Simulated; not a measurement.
# BP (F-43m):V_B-H1 (−2), local modes and isotope shifts

Aim: the vibrational modes that V_B-H1 brings to BP (F-43m) at charge −2. Model: a cell of 64 host atoms with 1 B taken out and 1 H put in, relaxed beforehand.

Main program and level: unnamed code; plane-wave PAW DFT, r2SCAN; finite-displacement force constants among the atoms nearest to a defect, the others at rest.

## 1. Starting point

The cell holds 64 atoms: 31 B, 32 P and 1 H. Its edges and angles: a = 9.073 Å, b = 9.073 Å, c = 9.073 Å, α = 90.0°, β = 90.0°, γ = 90.0°. It derives from BP (space group F-43m). Nearest the centre at fractional (0.500, 0.500, 0.500): H64 at 0.69 Å, P53 at 2.01 Å, P46 at 2.03 Å, P31 at 2.03 Å, P8 at 2.08 Å, B58 at 3.22 Å, B59 at 3.22 Å, B57 at 3.22 Å. The cell carries charge −2.

The cell's shortest repeat is 9.1 Å.

## 2. Vibrational modes, charge −2

Forces under small displacements give the force constants. A mode that lives on the defect needs only the atoms around it, at up to six displacements each.

The 5 atoms nearest to the defect's starting centre are displaced in turn, the others stay at rest.

phon.qm2/input.yaml

```yaml
crystal:
  lattice:
    - [9.07280782, 0.0, 0.0]
    - [0.0, 0.0, -9.07280782]
    - [0.0, 9.07280782, 0.0]
  atoms:
    - { symbol: B, position: [-0.00043944936, -0.00016152446, -0.00014611076] }
    - { symbol: B, position: [-0.00055363904, 0.25039686642, 0.25051593552] }
    - { symbol: B, position: [0.25015093515, -0.00031833024, 0.25046981011] }
    - { symbol: B, position: [0.25009795994, 0.25041740627, -0.00053265771] }
    - { symbol: P, position: [0.12407521646, 0.12431282989, 0.375958751] }
    - { symbol: P, position: [0.12381572037, 0.37571914766, 0.12410692417] }
    - { symbol: P, position: [0.37541010684, 0.12406711295, 0.12402714582] }
    - { symbol: P, position: [0.36762401716, 0.36778969678, 0.36711866402] }
    - { symbol: B, position: [0.00050186547, 0.00084884254, 0.50078337006] }
    - { symbol: B, position: [-0.00041295828, 0.250416462, 0.74989737472] }
    - { symbol: B, position: [0.25016840088, -0.00016674009, 0.74990913328] }
    - { symbol: B, position: [0.24877063563, 0.24902187924, 0.50013259234] }
    - { symbol: P, position: [0.12486200536, 0.12512277456, 0.8745177167] }
    - { symbol: P, position: [0.12546858894, 0.37617468855, 0.6255405809] }
    - { symbol: P, position: [0.375933136, 0.12571296006, 0.6255524216] }
    - { symbol: P, position: [0.37521717426, 0.37545333809, 0.87376211077] }
    - { symbol: B, position: [0.00031158856, 0.5006468736, 0.0008486912] }
    - { symbol: B, position: [-0.00044514913, 0.74995321439, 0.2504012814] }
    - { symbol: B, position: [0.24832016026, 0.50007150705, 0.2484310837] }
    - { symbol: B, position: [0.2501802835, 0.7499842769, -0.00026826756] }
    - { symbol: P, position: [0.12536441611, 0.62548051263, 0.37603143556] }
    - { symbol: P, position: [0.12491880378, 0.87458157051, 0.12516528901] }
    - { symbol: P, position: [0.37590914826, 0.62546430853, 0.12552069985] }
    - { symbol: P, position: [0.37527687922, 0.87388913106, 0.37547312843] }
    - { symbol: B, position: [-0.00043414529, 0.50011621334, 0.50008907022] }
    - { symbol: B, position: [-0.00037239516, 0.74951848233, 0.74962636223] }
    - { symbol: B, position: [0.24874589092, 0.5029539453, 0.75159370311] }
    - { symbol: B, position: [0.24872075002, 0.75163508484, 0.50277862089] }
    - { symbol: P, position: [0.12420547347, 0.62364010494, 0.87581503403] }
    - { symbol: P, position: [0.12426567537, 0.87564846635, 0.62373264181] }
    - { symbol: P, position: [0.37019798513, 0.62897483802, 0.62886543225] }
    - { symbol: P, position: [0.37663152558, 0.87600337167, 0.87596773168] }
    - { symbol: B, position: [0.5003549835, 0.00054548493, 0.00084118643] }
    - { symbol: B, position: [0.49978615397, 0.24847105405, 0.24835490124] }
    - { symbol: B, position: [0.74970316391, -0.000191619, 0.25040832171] }
    - { symbol: B, position: [0.74972564533, 0.25044111169, -0.00027388194] }
    - { symbol: P, position: [0.62518671303, 0.12559940925, 0.37602715545] }
    - { symbol: P, position: [0.62519190272, 0.37615631983, 0.12549977891] }
    - { symbol: P, position: [0.87432252206, 0.12519967274, 0.12517812324] }
    - { symbol: P, position: [0.8736384647, 0.37556177916, 0.37547476598] }
    - { symbol: B, position: [0.49984300444, -0.00019311315, 0.50009079535] }
    - { symbol: B, position: [0.50271602067, 0.24895948275, 0.75164856487] }
    - { symbol: B, position: [0.74928709429, -0.00012751017, 0.74958940758] }
    - { symbol: B, position: [0.75122085304, 0.24912880724, 0.50278446549] }
    - { symbol: P, position: [0.62342789373, 0.12438763393, 0.87583190302] }
    - { symbol: P, position: [0.62849514498, 0.37064924949, 0.62887700207] }
    - { symbol: P, position: [0.87530350417, 0.12463175284, 0.62370104982] }
    - { symbol: P, position: [0.8757964728, 0.37686536487, 0.87598113183] }
    - { symbol: B, position: [0.49981549651, 0.50007348264, -0.00033940674] }
    - { symbol: B, position: [0.50267154435, 0.751287856, 0.24932900898] }
    - { symbol: B, position: [0.75109153349, 0.50291547007, 0.24926426593] }
    - { symbol: B, position: [0.74927029083, 0.74959244596, -0.00028198194] }
    - { symbol: P, position: [0.62790113697, 0.62808247624, 0.37166021534] }
    - { symbol: P, position: [0.62350976556, 0.87552624784, 0.1246089635] }
    - { symbol: P, position: [0.87524994694, 0.62383182987, 0.1245524543] }
    - { symbol: P, position: [0.87589303074, 0.87616151498, 0.37675984699] }
    - { symbol: B, position: [0.49699831296, 0.75091040629, 0.75083868261] }
    - { symbol: B, position: [0.7506859473, 0.49724633741, 0.75086392252] }
    - { symbol: B, position: [0.75072040371, 0.75097766344, 0.4971992399] }
    - { symbol: P, position: [0.62429786828, 0.62454155557, 0.87378600962] }
    - { symbol: P, position: [0.62434919782, 0.87391037692, 0.6245072216] }
    - { symbol: P, position: [0.87366100102, 0.62460730364, 0.62451850452] }
    - { symbol: P, position: [0.87427338442, 0.87453378519, 0.87447952942] }
    - { symbol: H, position: [0.45879446459, 0.45813681976, 0.45201453075] }
  host:
    repeats: [2, 2, 2]
    atoms:
      - { symbol: B, position: [0.0, 0.0, 0.0] }
      - { symbol: B, position: [0.0, 0.5, 0.5] }
      # ... 6 more atoms of the perfect host
total_charge: -2
basis:
  ecutwfc: 500
  xc_grid: 2
hamiltonian:
  xc: r2scan
kpoints:
  mp_grid: { grid: [1, 1, 1] }
scf:
  occupations: { method: fermi_dirac, width: 0.01 }
  max_iter: 80
output: {}
checkpoint:
  read: "../qm2.relax_smeared.run"
  write: "../phon.qm2.run"
  compress: false
  write_wavefunctions: false
  write_every: 100000
phonons:
  supercell: [1, 1, 1]
  displaced_sites: [7, 30, 45, 52, 63]
```

Run with:

```sh
$ dft run input.yaml --threads 4 --pin off --max-ram 7536MiB --backend cpu --events-out ev --progress --plain --runs-dir out
```

Numbers of over 12 decimals in the logs are rounded to 6 here.

What it wrote:

```text
[... repeated set-up lines and file paths are left out, and long positions are rounded to six places ...]
Warning: basis.xc_grid 2: finite-displacement phonons take 5 at the least, and a number is run as typed, so the frequencies can be off [figures from the program's tests cut]
Engine: dft, aarch64-unknown-linux-gnu
Pseudopotentials: kind: paw
Pseudopotential: B, paw, valence charge 3, recommended cutoff 500 eV (meta_gga), B.paw
Pseudopotential: P, paw, valence charge 5, recommended cutoff 500 eV (meta_gga), P.paw
Pseudopotential: H, paw, valence charge 1, recommended cutoff 500 eV (meta_gga), H.paw
Functional definition: r2SCAN
  parameter k0 = 0.174
  parameter k1 = 0.065
  parameter a1 = 4.9479
  exchange = r2scan_x(k0 = k0, k1 = k1, a1 = a1)
  correlation = r2scan_c
Crystal: 64 atoms, lattice volume = 746.836 Å³
Basis set: ecut = 500 eV, 18949 PW (Γ), exchange–correlation on 144×144×144 points (8 copies of the dense FFT grid, shifted against one another)
Bands: 192, of which v1, the nominal top of the filled ones, is band 128 counted from 1 (127 counted from 0)
Symmetry: 1 space group operations
k-points: 1
Non-local potential: B, projectors of the file, l = 0: 2, l = 1: 2, l = 2: 1
Non-local potential: P, projectors of the file, l = 0: 2, l = 1: 2, l = 2: 2
Non-local potential: H, projectors of the file, l = 0: 2, l = 1: 1
PAW form: soft (Blöchl's): semilocal exchange-correlation on the pseudo side does not see the compensation charge
PAW frozen core: B, regenerated for the run's functional (the file was generated under x = pbe(κ = 0.804, μ = 0.219515), c = pbe(β = 0.066725))
PAW frozen core: P, regenerated for the run's functional (the file was generated under x = pbe(κ = 0.804, μ = 0.219515), c = pbe(β = 0.066725))
PAW one-centre angular grid: B, 302 points (default); XC on 160 Gauss nodes
PAW one-centre angular grid: P, 302 points (default); XC on 160 Gauss nodes
PAW one-centre angular grid: H, 302 points (default); XC on 160 Gauss nodes
Initial density: read from a saved state, or passed on in memory by an earlier SCF of this step, an earlier step, the calling program or the single point that the run made first
Initial wavefunctions: those read from a saved state, or passed on in memory by an earlier step or the calling program
Functional: x = r2scan, c = r2scan; τ floored in thin density (d = 2e-4 eV/Å³)
iter 1 solved again at ethr=2.94e-12 eV; its pass at ethr=3.10e-3 eV (dr2=7.53e-9 eV) is discarded
SCF iter   1: F=—  HF=-29163.088130 eV  |F-HF|=—  |Δ(HF+E_count)|=         —  Δρ=1.09e-6  dr2=7.53e-9  dr2_τ=1.46e-10  ethr=2.94e-12  ⟨swp⟩=3.0  Hψ=667  notcnv=0
preconditioner: auto → Resta (q_TF=auto, 2.282 Å⁻¹)  ε∞=4.6  [insulator: Δε(μ)=0.525 eV  Ē_g=11.387 eV  σ=0.010 eV  W_gap=1.00  n_scr=146 (ndim 8)  ℏωp=21.7 eV  f_vac=0.000  D(μ)=0.00/eV (n_scr^D=0)  ε∞_Penn≈4.6]
SCF iter   2: F=—  HF=-29163.088130 eV  |F-HF|=—  |Δ(HF+E_count)|=   3.18e-9  Δρ=6.99e-7  dr2=3.17e-9  dr2_τ=6.53e-11  ethr=2.94e-12  ⟨swp⟩=2.0  Hψ=194  notcnv=0
SCF iter   3: F=-29163.088130 eV  HF=-29163.088130 eV  |F-HF|=1.27e-10  |Δ(HF+E_count)|=   2.39e-9  Δρ=5.25e-8  dr2=2.25e-11  dr2_τ=4.09e-11  ethr=1.00e-12  ⟨swp⟩=5.0  Hψ=804  notcnv=0
SCF 1 converged in 3 iterations: F = -29163.088130 eV  dr2 = 2.25e-11
[...]
SCF 2 converged in 2 iterations: F = -29163.088130 eV  dr2 = 5.43e-12
[...]
SCF 3 converged in 7 iterations: F = -29163.088046 eV  dr2 = 5.18e-13
[...]
SCF 4 converged in 4 iterations: F = -29163.088041 eV  dr2 = 3.46e-13
[...]
SCF 5 converged in 7 iterations: F = -29163.088048 eV  dr2 = 5.58e-13
[...]
SCF 6 converged in 4 iterations: F = -29163.088044 eV  dr2 = 3.32e-13
[...]
SCF 7 converged in 7 iterations: F = -29163.088047 eV  dr2 = 4.70e-13
[...]
SCF 8 converged in 4 iterations: F = -29163.088041 eV  dr2 = 3.70e-13
[...]
SCF 9 converged in 7 iterations: F = -29163.088082 eV  dr2 = 8.82e-13
[...]
SCF 10 converged in 4 iterations: F = -29163.088076 eV  dr2 = 5.17e-13
[...]
SCF 11 converged in 7 iterations: F = -29163.088083 eV  dr2 = 1.03e-12
[...]
SCF 12 converged in 4 iterations: F = -29163.088077 eV  dr2 = 6.52e-13
[...]
SCF 13 converged in 7 iterations: F = -29163.088086 eV  dr2 = 1.02e-12
[...]
SCF 14 converged in 4 iterations: F = -29163.088074 eV  dr2 = 6.27e-13
[...]
SCF 28 converged in 4 iterations: F = -29163.088076 eV  dr2 = 6.22e-13
[...]
SCF 29 converged in 7 iterations: F = -29163.088077 eV  dr2 = 8.68e-13
[...]
SCF 30 converged in 4 iterations: F = -29163.088083 eV  dr2 = 6.56e-13
[...]
SCF 31 converged in 7 iterations: F = -29163.088080 eV  dr2 = 8.61e-13
[...]
SCF 32 converged in 4 iterations: F = -29163.088079 eV  dr2 = 4.82e-13
SCF converged after 2 iterations
Free energy (F): -29163.088130 eV
Harris-Foulkes:  -29163.088130 eV  (|F-HF|=7.28e-12)
Internal energy: -29163.088130 eV  (E = F + TS)
E sigma→0 (E₀):  -29163.088130 eV
Fermi energy:    10.342010 eV
--- Per-component energies (eV) ---
  E_band       = 612.504742
  E_kinetic    = 3919.414711
  E_local      = -2221.963222  (includes V_loc(G=0)·N_el)
  E_nonlocal   = 1408.714232
  E_hartree    = 577.704979
  E_xc         = -2918.462256
  E_vxc        = -3467.699695  (∫ρ·V_xc dr)
  E_paw        = -20909.722470  (= ΣΔE_a)
  E_vpaw       = -339.695240  (= ΣTr[D̂ρ^β])
  E_aug_tail   = -0.000463  (compensation charges beyond the density's cutoff)
  E_vtau       = 158.324463  (kinetic-family band-sum trace: ∫τ·v_τ [+ j·A + Jᵃ·Aᵃ] dr)
  E_ewald      = -9015.294989
  E_core_change = -3.478653  (= ΣΔE_core)
  E_smearing   = -0.000000  (= −TS)
  E_closure    = -0.000000  (closes the sum)
  E_deformation_potential = -32.237729  (in the stress; not in F)
  Σ components = -29163.088130   (vs F -29163.088130, Δ=0.00e0)
--- Forces (eV/Å), atoms counted from 1 ---
  atom   1  B     -0.00026231    -0.00018747     0.00078375
  atom   2  B     -0.00086583    -0.00032716    -0.00156212
  [... 5 atoms left out ...]
  atom   8  P      0.00110618     0.00077436     0.00119346
  [... 22 atoms left out ...]
  atom  31  P      0.00120092     0.00111973     0.00227928
  [... 14 atoms left out ...]
  atom  46  P      0.00164927    -0.00119198     0.00038581
  [... 3 atoms left out ...]
  atom  50  B     -0.00032522     0.00051271     0.00030118
  atom  51  B     -0.00213750     0.00207273     0.00057680
  [... 1 atom left out ...]
  atom  53  P     -0.00043728     0.00105642    -0.00104646
  [... 3 atoms left out ...]
  atom  57  B      0.00127985    -0.00240315     0.00147261
  atom  58  B     -0.00325660    -0.00177398    -0.00147300
  atom  59  B     -0.00116381     0.00134131     0.00212723
  [... 4 atoms left out ...]
  atom  64  H      0.00128970     0.00143286    -0.00394959
  max |Σ_I F_I| component: 7.24e-4 eV/Å
--- Band table (eV) ---
  k-point 0: bands = ["-7.1755", "-5.7132", "-5.6842", "-5.6842", [... 184 left out ...] "16.0561", "16.2001", "16.2028", "16.2658"]
--- Phonons: 30 displaced members + reference (amplitude 0.0025 Å, Σ member SCF iterations 165) ---
  symmetry images taken by strict's conditions (phonons.symmetry_images: auto; settled by no image being taken that strict refuses)
  force constants formed among 5 of 64 sites (P 7, P 30, P 45, P 52, H 63); the other 59 at rest. The modes move the named sites alone.
  the frequencies, the zero-point energy and the sums are of the block with the acoustic sum rule laid on its rows. Row sums over every site: 5.1e-3 eV/Å² at the most
  transpose residual: 2.7e-5 eV/Å²
  largest component of a force at the reference: 3.9e-3 eV/Å on a named site, 3.3e-3 eV/Å on a site at rest
  frequencies among the named sites at Γ of the cell (cm⁻¹): 139.17 205.46 279.66 310.81 351.40 385.19 414.43 417.33 420.04 429.35 430.49 432.34 511.07 560.05 2363.08
  unstable modes among the named sites: 0
  frequencies as built, with no sum rule (cm⁻¹): 139.12 205.38 279.60 310.79 351.36 385.16 414.40 417.30 420.00 429.33 430.44 432.30 511.06 560.04 2363.07
  zero-point energy: 0.474233 eV/cell   skipped modes (ω ≤ 0): 0
  not written: the harmonic force-constant file, the file of eigenvectors (these modes' are written with the force constants), the density of states and the dispersion, which are of every site
```

Elapsed: 2.8 min, on 4 threads of Arm Neoverse V2, shared host; peak memory 1.1 GiB; 11 min of CPU time.

Reading the cycles: dr2 is the Hartree energy of the density residual (eV), the measure of convergence; HF is the Harris–Foulkes estimate of the energy, which meets the free energy F at convergence.

Frequencies (cm⁻¹): 139, 205, 280, 311, 351, 385, 414, 417, 420, 429, 430, 432, 511, 560, 2363.

The highest modes, neighbours within 0.3 cm⁻¹ together, with the atoms that hold the largest share of the mass-weighted motion:

```tsv
mode (cm⁻¹)	modes	mostly on	share
2363	1	H64	0.97
560	1	H64	0.60
511	1	P8	0.71
432	1	3 P atoms	1.00
430	1	2 P atoms	0.98
429	1	3 P atoms	1.00
420	1	2 P atoms	0.98
417	1	3 P atoms	0.99
414	1	3 P atoms	1.00
385	1	P8	0.61
351	1	P8	0.86
311	1	3 P atoms	0.62
```

Displacements in the mode at 2363 cm⁻¹, the longest set to 1:

```tsv
atom	x	y	z
H64	-0.58	-0.58	0.58
P8	0.02	0.02	-0.02
```

The same force constants with one atom's mass changed (harmonic; one of equivalent atoms and modes; a selection: the three modes with most weight on each atom were tried, and rows pass where the shift fits the atom's share). 0.113 u is the muon, whose zero-point motion makes the harmonic value poor.

```tsv
atom	mass (u)	new mass (u)	mode (cm⁻¹)	with the new mass (cm⁻¹)	old over new
H64	1.008	0.113	2363	6945	0.340
H64	1.008	2.014	2363	1699	1.391
H64	1.008	3.016	2363	1411	1.674
```

## 3. Outcome

| Item | Value |
| --- | --- |
| atoms displaced | 5 |
| highest modes | 2363, 560, 511, 432 cm⁻¹ |
| highest mode lies on | H64, share 0.97 |

**Reading.** The highest mode among the displaced atoms lies at 2363 cm⁻¹, with a share of 0.97 on H64. More than 3 % above the host's highest zone-centre mode (807 cm⁻¹, from a linear-response run of the host's unit cell, which may be at another functional or a lower cutoff, so it is good to some per cent) lie 2363 cm⁻¹ (H64). A mode above the host's spectrum can't spread into the crystal, and holding atoms can only lower the highest mode, so that one is local unless the host has higher modes off the zone centre. In the relaxed cell the nearest neighbours of H64 are P8 at 1.40 Å, P53 at 2.29 Å and P46 at 2.36 Å. Deuterium moves the 2363 cm⁻¹ mode to 1699 cm⁻¹, a ratio of 1.391 against √2 = 1.414 for a hydrogen on a fixed wall. These values are harmonic: anharmonicity lowers a free stretch of hydrogen by some per cent, and for hydrogen in a short hydrogen bond or a bridge it is much larger. Limits: harmonic modes at zero temperature, the far atoms held, one cell of 64 atoms sampled at the zone centre, and r2SCAN's own bond lengths, which move frequencies by a few per cent. The run warns that the grid of the exchange–correlation energy is coarse for finite displacements.

[Logs are printed without paths, hosts, clocks, repeated set-up lines and the standing remarks that a program may print on its own settings, such as how far it seeks lower states.]

[Hosts, paths, dates, database ids (printed as entryN), source tags and the programs' standing remarks are cut or masked in the printed files.]

[For some hosts the program warned that the k-mesh of the response run may be too coarse for force constants and the static dielectric constant; such warnings are not shown here.]
